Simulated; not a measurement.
Entries from a set of simulations; values are calculated unless marked as measured.

```json
{"subject": "The Nb2CS2 MXene monolayer between two gates", "lattice_ang": [[3.2232, 0.0, 0.0], [-1.6116, 2.7913, 0.0], [0.0, 0.0, 41.6168]], "atoms": [["S", 0.3333, 0.6667, 0.4325], ["Nb", 0.6667, 0.3333, 0.4716], ["C", 1.0, 0.0, 0.5], ["Nb", 0.3333, 0.6667, 0.5284], ["S", 0.6667, 0.3333, 0.5675]], "method": "plane-wave DFT, LDA, built-in PAW (and 1 further level or step)", "program": "unnamed code", "settings_of_one_run": "cutoff 420 eV, 54×54×1 k-mesh, Fermi-Dirac occupations, smearing width 0.02585 eV, 1 layers, stack Nb2CS2 MXene monolayer, gates two, alike, added electrons 0, PAW set soft 2, distance from the layer to a gate 6 Å", "cost": "13 runs, 37 min in all on 4 threads of Intel Xeon Platinum 8259CL at 2.50GHz (Skylake/Cascade Lake), shared host (the runs of this entry)", "notes": "The program’s warnings: xc potential rough in thin density. The main runs have no spin polarisation; a magnetic state could lie lower and would change these results. Spin-orbit coupling is left out. The MXene’s terminations sit over the metal atoms of its far layer; the site over carbon or nitrogen, which some compounds prefer, was not run.", "results": {"gap_with_uncharged_gates": "none", "gate_voltage_at_6x1e13_holes_per_cm2": "-2.75 V", "fermi_level_shift_at_6x1e13_holes_per_cm2": "-0.04 eV", "gate_voltage_at_11x1e13_electrons_per_cm2": "+4.96 V", "fermi_level_shift_at_11x1e13_electrons_per_cm2": "+0.07 eV", "total_capacitance_near_9x1e13_electrons_per_cm2": "3.59 µF/cm²"}}
```

[Logs are printed without paths, hosts, clocks, repeated set-up lines and the standing remarks that a program may print on its own settings, such as how far it seeks lower states.]

[Hosts, paths, dates, database ids (printed as entryN), source tags and the programs' standing remarks are cut or masked in the printed files.]

[Maps of the electrostatic potential energy from the program leave out the sawtooth potential of an applied field or a dipole correction, so their vacuum need not be flat; planar profiles and work functions include it.]
